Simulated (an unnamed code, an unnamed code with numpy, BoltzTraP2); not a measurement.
# CdF2 (invented, CdI2 type): band edges, effective masses and transport, part 2 of 2

How do electrons and holes move in CdF2 (invented, CdI2 type)? Find the band edges, their curvature and the transport coefficients against doping.

unnamed code; DFT PBE+D3(BJ)-ATM, scalar-relativistic, plane waves, PAW.

So far, gap on the ground-state mesh (eV): step 2 (a first look on a coarse mesh) 3.22; step 4 (relaxing the structure) 3.14; step 5 (tighter thresholds) 3.13; step 6 (band mesh and path) 3.13; step 7 (curvature at the band edges) 3.13.

### Step 8. Transport from the interpolated bands

Boltzmann transport with one relaxation time: doping only moves the chemical potential, and τ drops out of the Seebeck and Hall coefficients.

This step: DFT PBE+D3(BJ)-ATM, scalar-relativistic, plane waves, PAW (unnamed code with numpy post-processing).

Numbers from this step:

```yaml
hole_density_of_states_mass_at_300_k: 13.5 m_e, all valleys
electron_density_of_states_mass_at_300_k: 0.479 m_e, all valleys; rough where light
gap_used: 3.127 eV
```

Rigid bands, constant relaxation time; rows that the mesh does not resolve are left out; y agrees with x. Transport, by row, the first 40 of 48 rows:

```tsv
T (K)	doping (cm^-3, + holes)	mu - E_VBM (eV)	S x (uV/K)	S z (uV/K)	sigma/tau x (1/(Ω m s))	sigma/tau z (1/(Ω m s))	kappa_e/tau x (W/(m K s))	kappa_e/tau z (W/(m K s))	S² sigma/tau x (W/(m K² s))	S² sigma/tau z (W/(m K² s))	R_H, B along z (cm³/C)	Lorenz number (1e-8 V²/K²)	conductivity mass (m_e)	minority/majority carriers	mean S with tau ~ 1/DOS (uV/K)
300	-1.00e21	3.805	-16.2	-15.2	5.16e19	3.87e19	3.76e14	2.82e14	1.36e10	8.95e9	-0.00624	2.43	0.596	1.50e-64	-7.1
300	-3.00e20	3.449	-33.6	-32.7	1.72e19	1.34e19	1.24e14	9.57e13	1.94e10	1.43e10	-0.0208	2.39	0.531	4.70e-58	-18.4
300	-1.00e20	3.283	-66.3	-65.5	6.04e18	4.75e18	4.11e13	3.23e13	2.65e10	2.04e10	-0.0623	2.27	0.502	8.60e-55	-41.6
300	-3.00e19	3.191	-129.7	-129.1	1.85e18	1.47e18	1.15e13	9.11e12	3.12e10	2.45e10	-0.208	2.07	0.49	1.00e-52	-94.4
300	-1.00e19	3.142	-208.5	-207.8	6.23e17	4.96e17	3.63e12	2.88e12	2.71e10	2.14e10	-0.624	1.94	0.485	2.00e-51	-164.7
300	-3.00e18	3.103	-306	-305.3	1.88e17	1.50e17	1.06e12	8.39e11	1.76e10	1.39e10	-2.08	1.88	0.483	3.00e-50	-257.9
300	-1.00e18	3.073	-398.9	-398.2	6.26e16	4.99e16	3.50e11	2.77e11	9.95e9	7.91e9	-6.25	1.86	0.483	3.00e-49	-349.3
300	-1.00e17	3.012	-596.4	-595.7	6.26e15	4.99e15	3.48e10	2.76e10	2.23e9	1.77e9	-62.5	1.85	0.483	3.10e-47	-546.2
300	1.00e17	0.2437	1044	1075	1.04e15	4.27e14	4.78e9	2.27e9	1.13e9	4.93e8	35.3	1.58	3.38	3.10e-47	945.8
300	1.00e18	0.1841	845.7	876.4	1.04e16	4.27e15	4.78e10	2.27e10	7.42e9	3.28e9	3.53	1.58	3.38	3.10e-49	747.4
300	3.00e18	0.1557	751	781.7	3.11e16	1.28e16	1.43e11	6.81e10	1.75e10	7.82e9	1.18	1.58	3.38	3.40e-50	652.8
300	1.00e19	0.1246	647.4	678	1.04e17	4.26e16	4.78e11	2.27e11	4.34e10	1.96e10	0.353	1.58	3.38	3.10e-51	549.2
300	3.00e19	0.0961	552.9	583.6	3.10e17	1.28e17	1.43e12	6.79e11	9.49e10	4.36e10	0.118	1.58	3.39	3.40e-52	454.9
300	1.00e20	0.0647	449.9	480.6	1.03e18	4.25e17	4.73e12	2.25e12	2.09e11	9.83e10	0.0353	1.57	3.4	3.00e-53	352.5
300	3.00e20	0.0355	357.3	388	3.05e18	1.27e18	1.39e13	6.62e12	3.89e11	1.91e11	0.0118	1.56	3.44	3.30e-54	261.7
300	1.00e21	0.0018	259.8	290.2	9.74e18	4.17e18	4.38e13	2.08e13	6.57e11	3.51e11	0.00358	1.53	3.57	2.70e-55	170.4
600	-1.00e21	3.802	-31.8	-30.3	5.14e19	3.85e19	7.39e14	5.52e14	5.19e10	3.54e10	-0.00625	2.39	0.598	6.00e-32	-14.2
600	-3.00e20	3.442	-65.5	-64.2	1.71e19	1.32e19	2.33e14	1.80e14	7.35e10	5.45e10	-0.0208	2.27	0.535	2.10e-28	-38.9
600	-1.00e20	3.27	-120.9	-119.7	5.96e18	4.68e18	7.46e13	5.81e13	8.72e10	6.70e10	-0.0624	2.08	0.509	1.80e-26	-83.7
600	-3.00e19	3.16	-205.5	-204.3	1.82e18	1.44e18	2.12e13	1.66e13	7.70e10	6.00e10	-0.208	1.93	0.499	4.90e-25	-160.7
600	-1.00e19	3.089	-293.8	-292.6	6.11e17	4.83e17	6.90e12	5.40e12	5.28e10	4.14e10	-0.625	1.88	0.496	5.80e-24	-245.7
600	-3.00e18	3.021	-395.2	-394.1	1.84e17	1.45e17	2.05e12	1.60e12	2.87e10	2.26e10	-2.08	1.85	0.495	7.10e-23	-345.7
600	-1.00e18	2.963	-489.2	-488.1	6.13e16	4.85e16	6.81e11	5.33e11	1.47e10	1.16e10	-6.25	1.85	0.494	6.60e-22	-439.2
600	-1.00e17	2.843	-687.4	-686.2	6.13e15	4.85e15	6.80e10	5.33e10	2.90e9	2.28e9	-62.5	1.84	0.494	6.70e-20	-637.1
600	1.00e17	0.5606	1120	1145	6.78e14	3.48e14	4.24e9	2.49e9	8.51e8	4.56e8	42.7	1.07	4.96	6.70e-20	-
600	1.00e18	0.4415	921.8	946.3	6.78e15	3.48e15	4.24e10	2.49e10	5.76e9	3.12e9	4.27	1.07	4.96	6.70e-22	885.4
600	3.00e18	0.3847	827.1	851.6	2.03e16	1.04e16	1.27e11	7.48e10	1.39e10	7.58e9	1.42	1.07	4.96	7.50e-23	790.8
600	1.00e19	0.3225	723.4	747.9	6.78e16	3.48e16	4.24e11	2.49e11	3.55e10	1.95e10	0.427	1.07	4.96	6.70e-24	687.1
600	3.00e19	0.2656	628.7	653.2	2.03e17	1.04e17	1.27e12	7.48e11	8.03e10	4.46e10	0.142	1.07	4.96	7.40e-25	592.5
600	1.00e20	0.2032	525	549.5	6.76e17	3.48e17	4.24e12	2.49e12	1.86e11	1.05e11	0.0428	1.07	4.97	6.70e-26	489.2
600	3.00e20	0.1459	430.5	454.9	2.02e18	1.04e18	1.27e13	7.47e12	3.74e11	2.16e11	0.0143	1.08	4.99	7.30e-27	395.8
600	1.00e21	0.0819	327.4	351.4	6.61e18	3.45e18	4.19e13	2.48e13	7.09e11	4.26e11	0.0043	1.09	5.07	6.40e-28	296.4
900	-1.00e21	3.795	-47.4	-45.3	5.12e19	3.82e19	1.08e15	8.00e14	1.15e11	7.84e10	-0.00625	2.34	0.602	5.40e-21	-22.2
900	-3.00e20	3.43	-94.8	-92.9	1.69e19	1.30e19	3.29e14	2.52e14	1.52e11	1.13e11	-0.0208	2.16	0.541	2.00e-18	-59.7
900	-1.00e20	3.245	-162.8	-161	5.86e18	4.58e18	1.05e14	8.11e13	1.55e11	1.19e11	-0.0625	1.99	0.518	6.50e-17	-119.1
900	-3.00e19	3.113	-255	-253.3	1.79e18	1.40e18	3.05e13	2.36e13	1.16e11	9.00e10	-0.208	1.89	0.509	1.20e-15	-206.4
900	-1.00e19	3.016	-346.1	-344.4	5.99e17	4.70e17	1.00e13	7.77e12	7.17e10	5.58e10	-0.625	1.85	0.507	1.30e-14	-295.6
900	-3.00e18	2.918	-448.5	-446.9	1.80e17	1.41e17	3.00e12	2.32e12	3.62e10	2.82e10	-2.08	1.84	0.506	1.50e-13	-397.4
900	-1.00e18	2.832	-542.8	-541.2	6.00e16	4.72e16	9.97e11	7.72e11	1.77e10	1.38e10	-6.25	1.84	0.506	1.30e-12	-491.4
900	-1.00e17	2.653	-741.1	-739.4	6.00e15	4.72e15	9.96e10	7.72e10	3.30e9	2.58e9	-62.5	1.84	0.506	1.40e-10	-689.6
```

Mean of the diagonal. Seebeck coefficient against p-type doping:

```tsv
p-type doping (cm^-3)	300 K (μV/K)	600 K (μV/K)	900 K (μV/K)
1.0e17	1054	1128	1160
1.0e18	856	930	961
3.0e18	761	835	866
1.0e19	658	732	763
3.0e19	563	637	668
1.0e20	460	533	564
3.0e20	368	439	470
1.0e21	270	335	366
```

The density of states has structure finer than the step of the table below, so its rows give means over 0.25 eV, whole bins alone (the curve runs from -1.5 to 4.62 eV). Peaks (eV: height): -1.340: 5.65, -0.380: 6.14, -0.100: 12.5.

Table of density of states by energy, zero at the valence-band maximum; means over each step:

```tsv
energy (eV)	density of states (states/eV/cell)
-1.25	4.45
-1.00	3.28
-0.75	2.05
-0.50	4.83
-0.25	7.11
0.00	3.52
0.25	0
0.50	0
0.75	0
1.00	0
1.25	0
1.50	0
1.75	0
2.00	0
2.25	0
2.50	0
2.75	0
3.00	5.5e-4
3.25	0.0357
3.50	0.0748
3.75	0.106
4.00	0.141
4.25	0.176
```

Settings: bands on 18×18×12 points, 2235 star functions (5 a point), sums on 96×96×70; no shift of the gap.

The thermal density-of-states mass of electrons, 0.48 mₑ, agrees with 0.47 mₑ from the curvature and the valley count.

### Step 9. The same bands in BoltzTraP2

A public code on the same bands checks the own sums.

This step: DFT PBE+D3(BJ)-ATM, scalar-relativistic, plane waves, PAW; rigid bands, constant relaxation time (BoltzTraP2 26.3.1).

Command:

```
$ btp2 -vv -n 2 interpolate -m 10 -e -0.2 -E 0.2 boltztrap.boltztrap
$ btp2 -vv -n 2 integrate interpolation.bt2 300:801:250
```

Elapsed: 5.7 s, on 2 threads of Arm Neoverse V2, shared host; peak memory 0.45 GiB; 6.5 s of CPU time.

Resolved: 1.6 or more steps of the interpolation mesh to the thermal or Fermi wavevector, and some 400 points in the thermal shell; interpolated between the rows of .condtens and .halltens to the stated doping; y agrees with x. Transport, by row:

```tsv
T (K)	doping (cm^-3, + holes)	mu - E_VBM (eV)	S x (uV/K)	S z (uV/K)	sigma/tau x (1/(Ω m s))	sigma/tau z (1/(Ω m s))	kappa_e/tau x (W/(m K s))	kappa_e/tau z (W/(m K s))	R_H xyz, B along z (cm³/C)	resolved by the mesh
300	-1.00e21	3.805	-17.8	-12.9	5.12e19	3.89e19	3.83e14	2.76e14	-0.00629	yes
300	-3.00e20	3.449	-36.2	-30	1.73e19	1.35e19	1.23e14	9.70e13	-0.0207	no
300	-1.00e20	3.283	-69.8	-62.2	6.02e18	4.73e18	4.06e13	3.26e13	-0.0626	no
300	-3.00e19	3.19	-129.5	-127.7	1.82e18	1.48e18	1.14e13	9.45e12	-0.212	no
300	-1.00e19	3.141	-208.6	-201.3	6.12e17	5.19e17	3.55e12	2.99e12	-0.635	no
300	-1.00e18	3.072	-399.2	-393.8	6.16e16	5.29e16	3.42e11	2.78e11	-6.34	no
300	1.00e18	0.1844	845.2	875.6	1.03e16	4.26e15	4.74e10	2.25e10	3.53	yes
300	1.00e19	0.1248	647	677.5	1.03e17	4.26e16	4.76e11	2.27e11	0.353	yes
300	3.00e19	0.0963	552.5	583.1	3.09e17	1.28e17	1.43e12	6.81e11	0.118	yes
300	1.00e20	0.0649	449.6	480.2	1.03e18	4.25e17	4.73e12	2.26e12	0.0353	yes
300	3.00e20	0.0357	357	387.6	3.04e18	1.27e18	1.39e13	6.63e12	0.0118	yes
300	1.00e21	0.002	259.5	289.9	9.70e18	4.16e18	4.38e13	2.08e13	0.00358	yes
550	-1.00e21	3.802	-29.1	-28.2	5.16e19	3.85e19	6.81e14	5.10e14	-0.00623	yes
550	-3.00e20	3.443	-59.8	-59.1	1.72e19	1.33e19	2.15e14	1.65e14	-0.0208	yes
550	-1.00e20	3.272	-114.1	-110.5	5.97e18	4.67e18	6.88e13	5.51e13	-0.0625	yes
550	-3.00e19	3.166	-196.1	-191.4	1.81e18	1.46e18	1.96e13	1.56e13	-0.211	yes
550	-1.00e19	3.098	-283.5	-277.9	6.05e17	4.94e17	6.34e12	5.10e12	-0.633	yes
550	-1.00e18	2.982	-478.4	-472.6	6.06e16	4.99e16	6.23e11	5.03e11	-6.33	yes
550	1.00e18	0.3975	913.8	938.8	7.12e15	3.58e15	4.14e10	2.36e10	4.16	yes
550	1.00e19	0.2883	715.6	740.7	7.12e16	3.58e16	4.19e11	2.40e11	0.416	yes
550	3.00e19	0.2362	621	646	2.14e17	1.07e17	1.26e12	7.19e11	0.139	yes
550	1.00e20	0.179	517.3	542.3	7.10e17	3.57e17	4.19e12	2.40e12	0.0416	yes
550	3.00e20	0.1264	422.9	447.8	2.12e18	1.07e18	1.25e13	7.18e12	0.0139	yes
550	1.00e21	0.0676	320.1	344.5	6.93e18	3.54e18	4.13e13	2.38e13	0.00418	yes
800	-1.00e21	3.797	-42.3	-40.6	5.14e19	3.83e19	9.67e14	7.21e14	-0.00624	yes
800	-3.00e20	3.434	-84.8	-83.7	1.70e19	1.32e19	2.98e14	2.28e14	-0.0208	yes
800	-1.00e20	3.254	-150.6	-148.1	5.89e18	4.60e18	9.45e13	7.45e13	-0.0625	yes
800	-3.00e19	3.13	-241.2	-237	1.79e18	1.42e18	2.73e13	2.17e13	-0.21	yes
800	-1.00e19	3.041	-331.6	-326.9	5.98e17	4.79e17	8.96e12	7.14e12	-0.63	yes
800	-1.00e18	2.877	-528	-523.1	5.99e16	4.82e16	8.87e11	7.08e11	-6.3	yes
800	1.00e18	0.6211	945	967.4	5.73e15	3.19e15	4.54e10	2.84e10	4.73	yes
800	1.00e19	0.4624	746.7	769.1	5.73e16	3.19e16	4.57e11	2.86e11	0.472	yes
800	3.00e19	0.3866	652	674.5	1.72e17	9.57e16	1.37e12	8.60e11	0.157	yes
800	1.00e20	0.3034	548.3	570.7	5.72e17	3.19e17	4.57e12	2.87e12	0.0473	yes
800	3.00e20	0.2272	453.7	476.1	1.71e18	9.55e17	1.37e13	8.61e12	0.0158	yes
800	1.00e21	0.1425	350.1	372.3	5.63e18	3.16e18	4.57e13	2.88e13	0.00476	yes
```

Where its mesh resolves the carriers it lies within 1 µV/K of the own sums, in the mean over directions.

### Step 10. Transport again, with the gap or the interpolation changed

Another number of star functions tests whether the interpolation has settled.

This step: DFT PBE+D3(BJ)-ATM, scalar-relativistic, plane waves, PAW (unnamed code with numpy post-processing).

This step gave:

```
electron density-of-states mass at 300 K : 0.476 m_e, all valleys; rough where light
```

Mean of the diagonal. The Seebeck coefficient by n-type doping:

```tsv
n-type doping (cm^-3)	300 K (μV/K)	600 K (μV/K)	900 K (μV/K)
1.0e17	-597	-687	-740
1.0e18	-399	-489	-542
3.0e18	-306	-395	-448
1.0e19	-208	-293	-346
3.0e19	-	-205	-254
1.0e20	-65.8	-120	-162
3.0e20	-33.5	-65.1	-94.2
1.0e21	-14.5	-31.3	-46.7
```

Mean of the diagonal. Table of Seebeck coefficient by p-type doping:

```tsv
p-type doping (cm^-3)	300 K (μV/K)	600 K (μV/K)	900 K (μV/K)
1.0e17	1054	1128	1160
1.0e18	856	930	961
3.0e18	761	835	866
1.0e19	657	732	763
3.0e19	563	637	668
1.0e20	460	533	564
3.0e20	367	439	470
1.0e21	270	335	366
```

Settings: bands on 18×18×12 points, 920 star functions (2 a point), sums on 70×70×50; no shift of the gap.

For p-type 1e18 cm⁻³ at 900 K the Seebeck coefficient goes from 961 to 961 µV/K.

### Step 11. Outcome

```
gap                                                      : 3.127 eV, indirect
valence-band maximum                                     : M
conduction-band minimum                                  : Γ
electron masses (mₑ)                                     : 0.44, 0.44, 0.549
hole masses (mₑ)                                         : 0.878, 3.42, 9.46
hole valleys                                             : 3
Seebeck coefficient at 300 K, n-type 1e19 cm⁻³ (x, y, z) : -208, -208, -208 µV/K
Seebeck coefficient at 300 K, p-type 1e19 cm⁻³ (x, y, z) : 647, 647, 678 µV/K
```

What this shows: CdF2 (invented, CdI2 type) has an indirect gap of 3.13 eV at this level, from M to Γ, with conductivity masses of 0.47 mₑ (from the curvature) for electrons and 1.9 mₑ for holes. At 1e20 cm⁻³ and 300 K the power factor over τ is larger for holes, by a factor of 7.0; equal relaxation times are assumed, which favours heavy bands. BoltzTraP2 and the finer own interpolation differ by 0 µV/K in the median over 7 shared points, 1 at most. Between 1e17 and 1e18 cm⁻³ the Seebeck coefficient of holes falls by 198 µV/K, the (k/e) ln 10 = 198 µV/K a decade of a non-degenerate gas. At 300 K and 1e18 cm⁻³ the holes give a Lorenz number of 1.58e-8 V²/K², against 1.86e-8 for one parabolic band: bands that are flat along one direction or narrow against kT pull it down (1.49e-8 in two dimensions). Holes in wide-gap halides tend to trap themselves and hop, and such crystals are hard to dope, so the p-type rows are formal. Semilocal functionals usually give gaps that are too small, and light masses that are too light along with them. Spin–orbit coupling is left out, which can shift and split bands of the heavier elements. The structure was built on a prototype and is not known to exist; its stability against other structures was not tested. Heavy hole masses rest on level differences of a few meV, which the changing plane-wave count disturbs at this cutoff; they can be off by a quarter.

[Launcher and loader lines and one remark on files are left out of these logs.]

[Logs are printed without paths, hosts, clocks, repeated set-up lines and the standing remarks that a program may print on its own settings, such as how far it seeks lower states.]

[Hosts, paths, dates, database ids (printed as entryN), source tags and the programs' standing remarks are cut or masked in the printed files.]
